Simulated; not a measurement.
**InP (F-43m) at temperature and pressure**

How does compression alter the response of InP to heat?

Calculated with an electronic-structure code; DFT RPBE, scalar-relativistic, plane waves, PAW.

The database entry behind the starting cell differs from later determinations by our own check (0.1 to 0.3 % short, probably kX units), so it need not match the best structure at ambient conditions.

### Step 1. Set-up

The structure is cubic, space group F-43m (No. 216). Conventional cell: a = 5.861 Å, b = 5.861 Å, c = 5.861 Å, α = 90.00°, β = 90.00°, γ = 90.00°. Nearest to In lie 4 P at 2.54 Å. P has 4 In at 2.54 Å nearest. Farther neighbours are not listed.

### Step 2. Probe on a coarse mesh

Before spending time, one coarse run tells the gap and the pressure of the starting cell.

File input.yaml:

```yaml
crystal:
  lattice:
    - [0.0, 2.9305, 2.9305]
    - [2.9305, 0.0, 2.9305]
    - [2.9305, 2.9305, 0.0]
  atoms:
    - { symbol: In, position: [0.0, 0.0, 0.0] }
    - { symbol: P, position: [0.25, 0.25, 0.25] }
kpoints:
  mp_grid: { grid: [6, 6, 6] }
hamiltonian:
  xc: rpbe
scf:
  occupations: { method: gaussian, width: 0.1 }
output:
  forces: true
  stress: true
  eigenvalues: true
```

Run with:

```bash
$ dft run input.yaml --threads 4 --pin off --max-ram 8192MiB --backend cpu --events-out ev --progress --plain --runs-dir out
```

Numbers of over 12 decimals in the logs are rounded to 6 here.

The program printed:

```text
Engine: dft, x86_64-unknown-linux-gnu
Pseudopotentials: kind: paw
Pseudopotential: In, paw, valence charge 13, recommended cutoff 420 eV (normal), In.paw
Pseudopotential: P, paw, valence charge 5, recommended cutoff 420 eV (normal), P.paw
Functional definition: RPBE
  parameter kappa = 0.804
  parameter beta = 0.066725
  exchange = rpbe_x(kappa = kappa, mu = beta*pi^2/3)
  correlation = pbe_c(beta = beta)
Crystal: 2 atoms, lattice volume = 50.333 Å³
Basis set: ecut = 420 eV, 941 PW (Γ), exchange–correlation on 60×60×60 points (8 copies of the dense FFT grid, shifted against one another)
Bands: 13, of which v1, the nominal top of the filled ones, is band 9 counted from 1 (8 counted from 0)
Symmetry: 24 space group operations
Space group: F-43m (ITA 216), of the structure as read, at distance tolerance 3.7e-5 Å
k-points: 16 of 216 (time reversal used)
Non-local potential: In, projectors of the file, l = 0: 2, l = 1: 2, l = 2: 2, l = 3: 2
Non-local potential: P, projectors of the file, l = 0: 2, l = 1: 2, l = 2: 2
PAW form: soft (Blöchl's): semilocal exchange-correlation on the pseudo side does not see the compensation charge
PAW frozen core: In, regenerated for the run's functional, and the local potential with it (the file was generated under x = pbe(κ = 0.804, μ = 0.219515), c = pbe(β = 0.066725))
PAW frozen core: P, regenerated for the run's functional, and the local potential with it (the file was generated under x = pbe(κ = 0.804, μ = 0.219515), c = pbe(β = 0.066725))
PAW one-centre angular grid: In, 590 points (default); XC on 64 Gauss nodes
PAW one-centre angular grid: P, 110 points (default); XC on 64 Gauss nodes
Initial density: superposition of atomic densities (neutral atoms: chi_scale 0, normalization atom), corrected by the library's trained network
Initial wavefunctions: pseudopotential atomic-orbital guess
Functional: x = rpbe, c = pbe(β = 0.066725)
SCF iter   1: F=—  HF=-6365.646787 eV  |F-HF|=—  |Δ(HF+E_count)|=         —  Δρ=3.35e-3  dr2=3.94e-3  ethr=1.77e-3  ⟨swp⟩=6.1  Hψ=1358  notcnv=0
preconditioner: auto → none  [insulator: Δε(μ)=0.843 eV  Ē_g=14.850 eV  σ=0.100 eV  W_gap=1.00  n_scr=14 (ndim 8)  ℏωp=22.2 eV  f_vac=0.021  D(μ)=0.00/eV (n_scr^D=0)  ε∞_Penn≈3.2]
SCF iter   2: F=—  HF=-6365.644772 eV  |F-HF|=—  |Δ(HF+E_count)|=   2.02e-3  Δρ=1.06e-3  dr2=7.06e-4  ethr=2.19e-5  ⟨swp⟩=2.0  Hψ=477  notcnv=0
SCF iter   3: F=—  HF=-6365.644567 eV  |F-HF|=—  |Δ(HF+E_count)|=   2.05e-4  Δρ=4.61e-4  dr2=7.24e-5  ethr=3.92e-6  ⟨swp⟩=2.1  Hψ=340  notcnv=0
SCF iter   4: F=—  HF=-6365.644595 eV  |F-HF|=—  |Δ(HF+E_count)|=   2.78e-5  Δρ=1.60e-4  dr2=1.01e-5  ethr=4.02e-7  ⟨swp⟩=2.0  Hψ=357  notcnv=0
SCF iter   5: F=—  HF=-6365.644594 eV  |F-HF|=—  |Δ(HF+E_count)|=   1.70e-6  Δρ=6.10e-5  dr2=1.50e-6  ethr=5.63e-8  ⟨swp⟩=3.0  Hψ=365  notcnv=0
SCF iter   6: F=-6365.644594 eV  HF=-6365.644594 eV  |F-HF|=5.88e-8  |Δ(HF+E_count)|=   1.75e-8  Δρ=5.80e-6  dr2=1.99e-8  ethr=5.56e-10  ⟨swp⟩=5.6  Hψ=1241  notcnv=0
SCF 1 converged in 6 iterations: F = -6365.644594 eV  dr2 = 1.99e-8
  greatest PAW one-centre occupation: 0.981 electrons in one spin orbital (limit 2), on the In atom at site 0 (counted from 0), in its partial waves of l = 2
SCF converged after 6 iterations
Free energy (F): -6365.644594 eV
Harris-Foulkes:  -6365.644594 eV  (|F-HF|=5.88e-8)
Internal energy: -6365.644594 eV  (E = F + TS)
E sigma→0 (E₀):  -6365.644594 eV
Fermi energy:    7.533960 eV
--- Per-component energies (eV) ---
  E_band       = -50.205316
  E_kinetic    = 313.792412
  E_local      = -1398.000779  (includes V_loc(G=0)·N_el)
  E_nonlocal   = 400.676578
  E_hartree    = 552.527914
  E_xc         = -277.237652
  E_vxc        = -159.496240  (∫ρ·V_xc dr)
  E_paw        = -4736.731616  (= ΣΔE_a)
  E_vpaw       = -312.231503  (= ΣTr[D̂ρ^β])
  E_aug_tail   = 0.000030  (compensation charges beyond the density's cutoff)
  E_ewald      = -1220.708286
  E_core_change = 0.036806  (= ΣΔE_core)
  E_smearing   = -0.000000  (= −TS)
  E_closure    = -0.000000  (closes the sum)
  Σ components = -6365.644594   (vs F -6365.644594, Δ=0.00e0)
--- Forces (eV/Å), atoms counted from 1 ---
  atom   1  In     0.00000000    -0.00000000     0.00000000
  atom   2  P     -0.00000000     0.00000000     0.00000000
  max |Σ_I F_I| component: 9.25e-17 eV/Å
--- Stress (GPa, compression-positive) ---
        5.170454       0.000000       0.000000
        0.000000       5.170454       0.000000
       -0.000000       0.000000       5.170454
  P = ⅓ Tr σ = 5.1705 GPa (51.705 kbar)
--- Band table (eV; the first three rows and the last of 16) ---
  k-point 0: bands = [... 5 lower, -4.3832, 7.1026, 7.1026, 7.1026, 7.9528, 11.2422, 11.2422, 11.2422]
  k-point 1: bands = [... 5 lower, -4.0713, 4.9630, 6.8012, 6.8012, 9.0060, 11.6787, 11.6787, 11.6833]
  k-point 2: bands = [... 5 lower, -3.2675, 2.5856, 6.3319, 6.3319, 8.8640, 12.0194, 12.0194, 13.5034]
  k-point 15: bands = [... 5 lower, -1.9618, 1.5078, 4.3269, 4.3545, 10.4866, 10.7912, 13.9752, 14.2779]
```

Elapsed: 1.4 s, on 4 threads of Intel Xeon Platinum 8488C (Sapphire Rapids), shared host; peak memory 0.38 GiB.

This step gave:

| Item | Value |
| --- | --- |
| pressure | 5.170 GPa |
| gap on the k-mesh | 0.8502 eV |
| volume per atom | 25.17 Å³ |

The start is under 5.2 GPa at this level and looks like an insulator or semiconductor on this mesh.

### Step 3. Finding the static equilibrium

The vibrations must be taken about the equilibrium of this functional, not about the starting cell, so the structure is relaxed.

input.yaml, the sections that differ from step 2:

```yaml
kpoints:
  mp_grid: { grid: [8, 8, 8] }
scf:
  occupations: { method: gaussian, width: 0.02 }
relax:
  adjacent_minimum: "off"
  f_tol: 0.005
  max_steps: 80
  cell: { stress_tol: 0.05 }
# crystal, hamiltonian, output: as in step 2
```

The program printed:

```text
[...]
Crystal: 2 atoms, lattice volume = 50.333 Å³
Basis set: ecut = 420 eV, 941 PW (Γ), exchange–correlation on 60×60×60 points (8 copies of the dense FFT grid, shifted against one another)
Bands: 13, of which v1, the nominal top of the filled ones, is band 9 counted from 1 (8 counted from 0)
Symmetry: 24 space group operations
[...]
k-points: 29 of 512 (time reversal used)
[...]
SCF iter   1: F=—  HF=-6365.656625 eV  |F-HF|=—  |Δ(HF+E_count)|=         —  Δρ=3.33e-3  dr2=4.27e-3  ethr=1.77e-3  ⟨swp⟩=6.4  Hψ=2587  notcnv=0
[...]
SCF iter   6: F=-6365.654275 eV  HF=-6365.654275 eV  |F-HF|=6.32e-8  |Δ(HF+E_count)|=   3.95e-8  Δρ=5.56e-6  dr2=1.93e-8  ethr=5.56e-10  ⟨swp⟩=5.0  Hψ=2227  notcnv=0
SCF 1 converged in 6 iterations: F = -6365.654275 eV  dr2 = 1.93e-8
[...]
relax step   1: F+E_penalty+E_count = -6365.65427481 eV  Δ(F+E_penalty+E_count) = +0.000e0 eV  max|allowed force component| = 2.683e-16 eV/Å  Δτ_max = 0.0000 Å  P = +5.166 GPa  Ω = 50.333 Å³  (6 SCF iters, dr2 threshold 1.00e-7 eV, accepted)
Crystal: 2 atoms, lattice volume = 54.829 Å³
Basis set: ecut = 420 eV, 1067 PW (Γ), exchange–correlation on 60×60×60 points (8 copies of the dense FFT grid, shifted against one another)
[...]
iter 1 solved again at ethr=6.91e-5 eV; its pass at ethr=3.10e-3 eV (dr2=1.24e-2 eV) is discarded
[...]
SCF iter   6: F=-6365.714469 eV  HF=-6365.714469 eV  |F-HF|=5.81e-9  |Δ(HF+E_count)|=   2.62e-6  Δρ=2.82e-6  dr2=3.84e-9  ethr=1.11e-9  ⟨swp⟩=8.4  Hψ=2118  notcnv=0
SCF 2 converged in 6 iterations: F = -6365.714469 eV  dr2 = 3.84e-9
relax step   2: F+E_penalty+E_count = -6365.71446855 eV  Δ(F+E_penalty+E_count) = -6.019e-2 eV  max|allowed force component| = 5.320e-17 eV/Å  Δτ_max = 0.0000 Å  P = -0.361 GPa  Ω = 54.829 Å³  energy of the carried Pulay correction = -1.145e-3 eV  (6 SCF iters, dr2 threshold 2.00e-7 eV, accepted)
Crystal: 2 atoms, lattice volume = 54.511 Å³
[...]
SCF iter   4: F=-6365.714956 eV  HF=-6365.714955 eV  |F-HF|=4.90e-8  |Δ(HF+E_count)|=   8.34e-7  Δρ=8.62e-6  dr2=4.08e-8  ethr=1.11e-9  ⟨swp⟩=7.0  Hψ=2058  notcnv=0
SCF 3 converged in 4 iterations: F = -6365.714956 eV  dr2 = 4.08e-8
relax step   3: F+E_penalty+E_count = -6365.71495551 eV  Δ(F+E_penalty+E_count) = -4.870e-4 eV  max|allowed force component| = 4.163e-17 eV/Å  Δτ_max = 0.0000 Å  P = -0.049 GPa  Ω = 54.511 Å³  energy of the carried Pulay correction = -1.068e-3 eV  (4 SCF iters, dr2 threshold 2.00e-7 eV, accepted)
[...]
SCF iter   6: F=-6365.716021 eV  HF=-6365.716021 eV  |F-HF|=2.46e-11  |Δ(HF+E_count)|=  6.28e-10  Δρ=1.52e-7  dr2=7.57e-12  ethr=1.00e-12  ⟨swp⟩=7.9  Hψ=2119  notcnv=0
SCF 4 converged in 6 iterations: F = -6365.716021 eV  dr2 = 7.57e-12
relax step   4: F+E_penalty+E_count = -6365.71602149 eV  Δ(F+E_penalty+E_count) = -1.066e-3 eV  max|allowed force component| = 6.939e-17 eV/Å  Δτ_max = 0.0000 Å  P = -0.050 GPa  Ω = 54.511 Å³  stress off target by 4.98e-2 GPa  SCF on the basis re-selected at this cell (its energy is not comparable with the rows above)  (6 SCF iters)
basis re-selected at this cell: Δ(F+E_penalty+E_count) = -1.066e-3 eV, ΔP = -0.000 GPa vs the last step (what re-selecting the basis moved, of the pressure what is left beyond the Pulay correction that the steps carried, after the strain that the cell walked since its last selection, with what the two solves' SCF thresholds leave and, on support functions, any second-order correction that the steps lacked; it is no m [...]
SCF converged after 6 iterations
Free energy (F): -6365.716021 eV
[...]
Internal energy: -6365.716021 eV  (E = F + TS)
E sigma→0 (E₀):  -6365.716021 eV
Fermi energy:    6.339423 eV
[...]
--- Stress (GPa, compression-positive) ---
       -0.049762      -0.000000      -0.000000
       -0.000000      -0.049762       0.000000
       -0.000000       0.000000      -0.049762
  P = ⅓ Tr σ = -0.0498 GPa (-0.498 kbar)
--- Band table (eV; the first three rows and the last of 29) ---
  k-point 0: bands = [... 5 lower, -4.8369, 6.1321, 6.1321, 6.1321, 6.5457, 10.2683, 10.2683, 10.2683]
  k-point 1: bands = [... 5 lower, -4.6811, 4.6155, 5.9718, 5.9718, 7.5667, 10.3868, 10.5168, 10.5168]
  k-point 2: bands = [... 5 lower, -4.2483, 2.8798, 5.6464, 5.6464, 7.7970, 10.9155, 10.9155, 11.3408]
  k-point 28: bands = [... 5 lower, -2.7577, 0.8909, 3.5341, 3.6000, 10.2275, 10.5163, 11.5917, 12.4616]
--- Relaxed structure (3 steps of the walk, 3 accepted, 1 SCFs on fresh bases) ---
  F+E_penalty+E_count = -6365.71602149 eV   max|allowed force component| = 6.939e-17 eV/Å   (the final SCF, on the basis selected at the relaxed cell)
  cell:  # Å, volume = 54.5109 Å³
    - [0, 3.009431, 3.009431]
    - [3.009431, 0, 3.009431]
    - [3.009431, 3.009431, 0]
  atoms:
    - { symbol: In, position: [0, 0, 0] }
    - { symbol: P, position: [0.25, 0.25, 0.25] }
```

The job ended after 2.9 s (4 threads; peak memory 0.43 GiB; 10 s of CPU time).

Step by step:

```
step  energy less that of the first step (eV)  largest force component (eV/Å)  pressure (GPa)  volume (Å³)
   1                                   0.0000                          0.0000            5.17        50.33
   2                                  -0.0602                          0.0000           -0.36        54.83
   3                                  -0.0607                          0.0000           -0.05        54.51
  4*                                  -0.0617                          0.0000           -0.05        54.51
```

Relaxation steps marked * repeat the geometry before them on a plane-wave basis chosen anew for their cell, so energy and pressure can jump there.

The run keeps the 24 symmetry operations that it works with, so distortions that break them were not tested.

```
conventional cell, symmetrised  before  after  change
                         a (Å)   5.861  6.019  +2.7 %
                         b (Å)   5.861  6.019  +2.7 %
                         c (Å)   5.861  6.019  +2.7 %
              volume (Å³/atom)   25.17  27.26  +8.3 %
```

The relaxed structure:

```xyz
2
Lattice="0.0000 3.0094 3.0094 3.0094 0.0000 3.0094 3.0094 3.0094 0.0000" Properties=species:S:1:pos:R:3 pbc="T T T"
In    0.0000    0.0000    0.0000
P     1.5047    1.5047    1.5047
```

Numbers from this step:

* pressure: -0.04976 GPa
* gap on the k-mesh: 0.4137 eV
* volume per atom: 27.26 Å³

The relaxation ends with a pressure of -0.05 GPa.

### Step 4. A second relaxation

The relaxation is run once more from where the first one ended, as the script does after a large change of volume or of the gap, with mesh and occupations reviewed.

input.yaml, the sections that differ from step 3:

```yaml
crystal:
  lattice:
    - [0.0, 3.0094312771, 3.0094312771]
    - [3.0094312771, 0.0, 3.0094312771]
    - [3.0094312771, 3.0094312771, 0.0]
  atoms:
    - { symbol: In, position: [0.0, 0.0, 0.0] }
    - { symbol: P, position: [0.25, 0.25, 0.25] }
kpoints:
  mp_grid: { grid: [10, 10, 10] }
# hamiltonian, scf, output, relax: as in step 3
```

The program printed:

```text
[...]
Crystal: 2 atoms, lattice volume = 54.511 Å³
Basis set: ecut = 420 eV, 1067 PW (Γ), exchange–correlation on 60×60×60 points (8 copies of the dense FFT grid, shifted against one another)
Bands: 13, of which v1, the nominal top of the filled ones, is band 9 counted from 1 (8 counted from 0)
Symmetry: 24 space group operations
[...]
k-points: 47 of 1000 (time reversal used)
[...]
k-point 46: bands = [... 5 lower, -2.7642, 0.8768, 3.5815, 3.6393, 9.9755, 10.0249, 12.1563, 12.7486]
--- Relaxed structure (1 steps of the walk, 1 accepted, 1 SCFs on fresh bases) ---
[...]
cell:  # Å, volume = 54.5109 Å³
    - [0.0, 3.0094312771, 3.0094312771]
    - [3.0094312771, 0.0, 3.0094312771]
    - [3.0094312771, 3.0094312771, 0.0]
  atoms:
    - { symbol: In, position: [0.0, 0.0, 0.0] }
    - { symbol: P, position: [0.25, 0.25, 0.25] }
[key lines of the parts left out:]
SCF converged after 6 iterations
Free energy (F): -6365.717666 eV
Fermi energy:    6.338380 eV
P = ⅓ Tr σ = -0.0411 GPa (-0.411 kbar)
```

Elapsed: 1.6 s, on 4 threads; peak memory 0.45 GiB.

Little changed from the start: no atom moved by 0.005 Å and no cell edge by 0.1 %.

This step gave:

| Item | Value |
| --- | --- |
| pressure | -0.04115 GPa |
| gap on the k-mesh | 0.4140 eV |

### Step 5. Tight relaxation

The relaxation is repeated with tighter thresholds on force and stress, since phonons are sensitive to what is left; a change of mesh or smearing in the input moves the cell too.

input.yaml, the sections that differ from step 4:

```yaml
kpoints:
  mp_grid: { grid: [12, 12, 12] }
scf:
  occupations: { method: fixed }
relax:
  adjacent_minimum: "off"
  f_tol: 0.001
  max_steps: 60
  cell: { stress_tol: 0.01 }
# crystal, hamiltonian, output: as in step 4
```

The program printed:

```text
[...]
Crystal: 2 atoms, lattice volume = 54.511 Å³
Basis set: ecut = 420 eV, 1067 PW (Γ), exchange–correlation on 60×60×60 points (8 copies of the dense FFT grid, shifted against one another)
Bands: 13, of which v1, the nominal top of the filled ones, is band 9 counted from 1 (8 counted from 0)
Symmetry: 24 space group operations
[...]
k-points: 72 of 1728 (time reversal used)
[...]
k-point 71: bands = [... 5 lower, -2.7515, 0.8968, 3.5393, 3.6051, 10.2393, 10.5247, 11.6028, 12.4699]
--- Relaxed structure (2 steps of the walk, 2 accepted, 1 SCFs on fresh bases) ---
[...]
cell:  # Å, volume = 54.4662 Å³
    - [0, 3.008608, 3.008608]
    - [3.008608, 0, 3.008608]
    - [3.008608, 3.008608, 0]
  atoms:
    - { symbol: In, position: [0, 0, 0] }
    - { symbol: P, position: [0.25, 0.25, 0.25] }
[key lines of the parts left out:]
SCF converged after 8 iterations
Free energy (F): -6365.718045 eV
Fermi energy:    6.139979 eV
P = ⅓ Tr σ = 0.0075 GPa (0.075 kbar)
```

It took 5.1 s on 4 threads; peak memory 0.48 GiB.

Little changed from the start: no atom moved by 0.005 Å and no cell edge by 0.1 %.

This step gave:

```yaml
pressure: 0.007482 GPa
gap_on_the_k_mesh: 0.4186 eV
volume_per_atom: 27.23 Å³
```

The residual pressure is 0.0075 GPa, small enough for phonons.

(Continued in part 2 of 4.)

[Logs are printed without paths, hosts, clocks, repeated set-up lines and the standing remarks that a program may print on its own settings, such as how far it seeks lower states.]

[Hosts, paths, dates, database ids (printed as entryN), source tags and the programs' standing remarks are cut or masked in the printed files.]

[A step with changed settings may run another functional than the one named; its input shows which.]
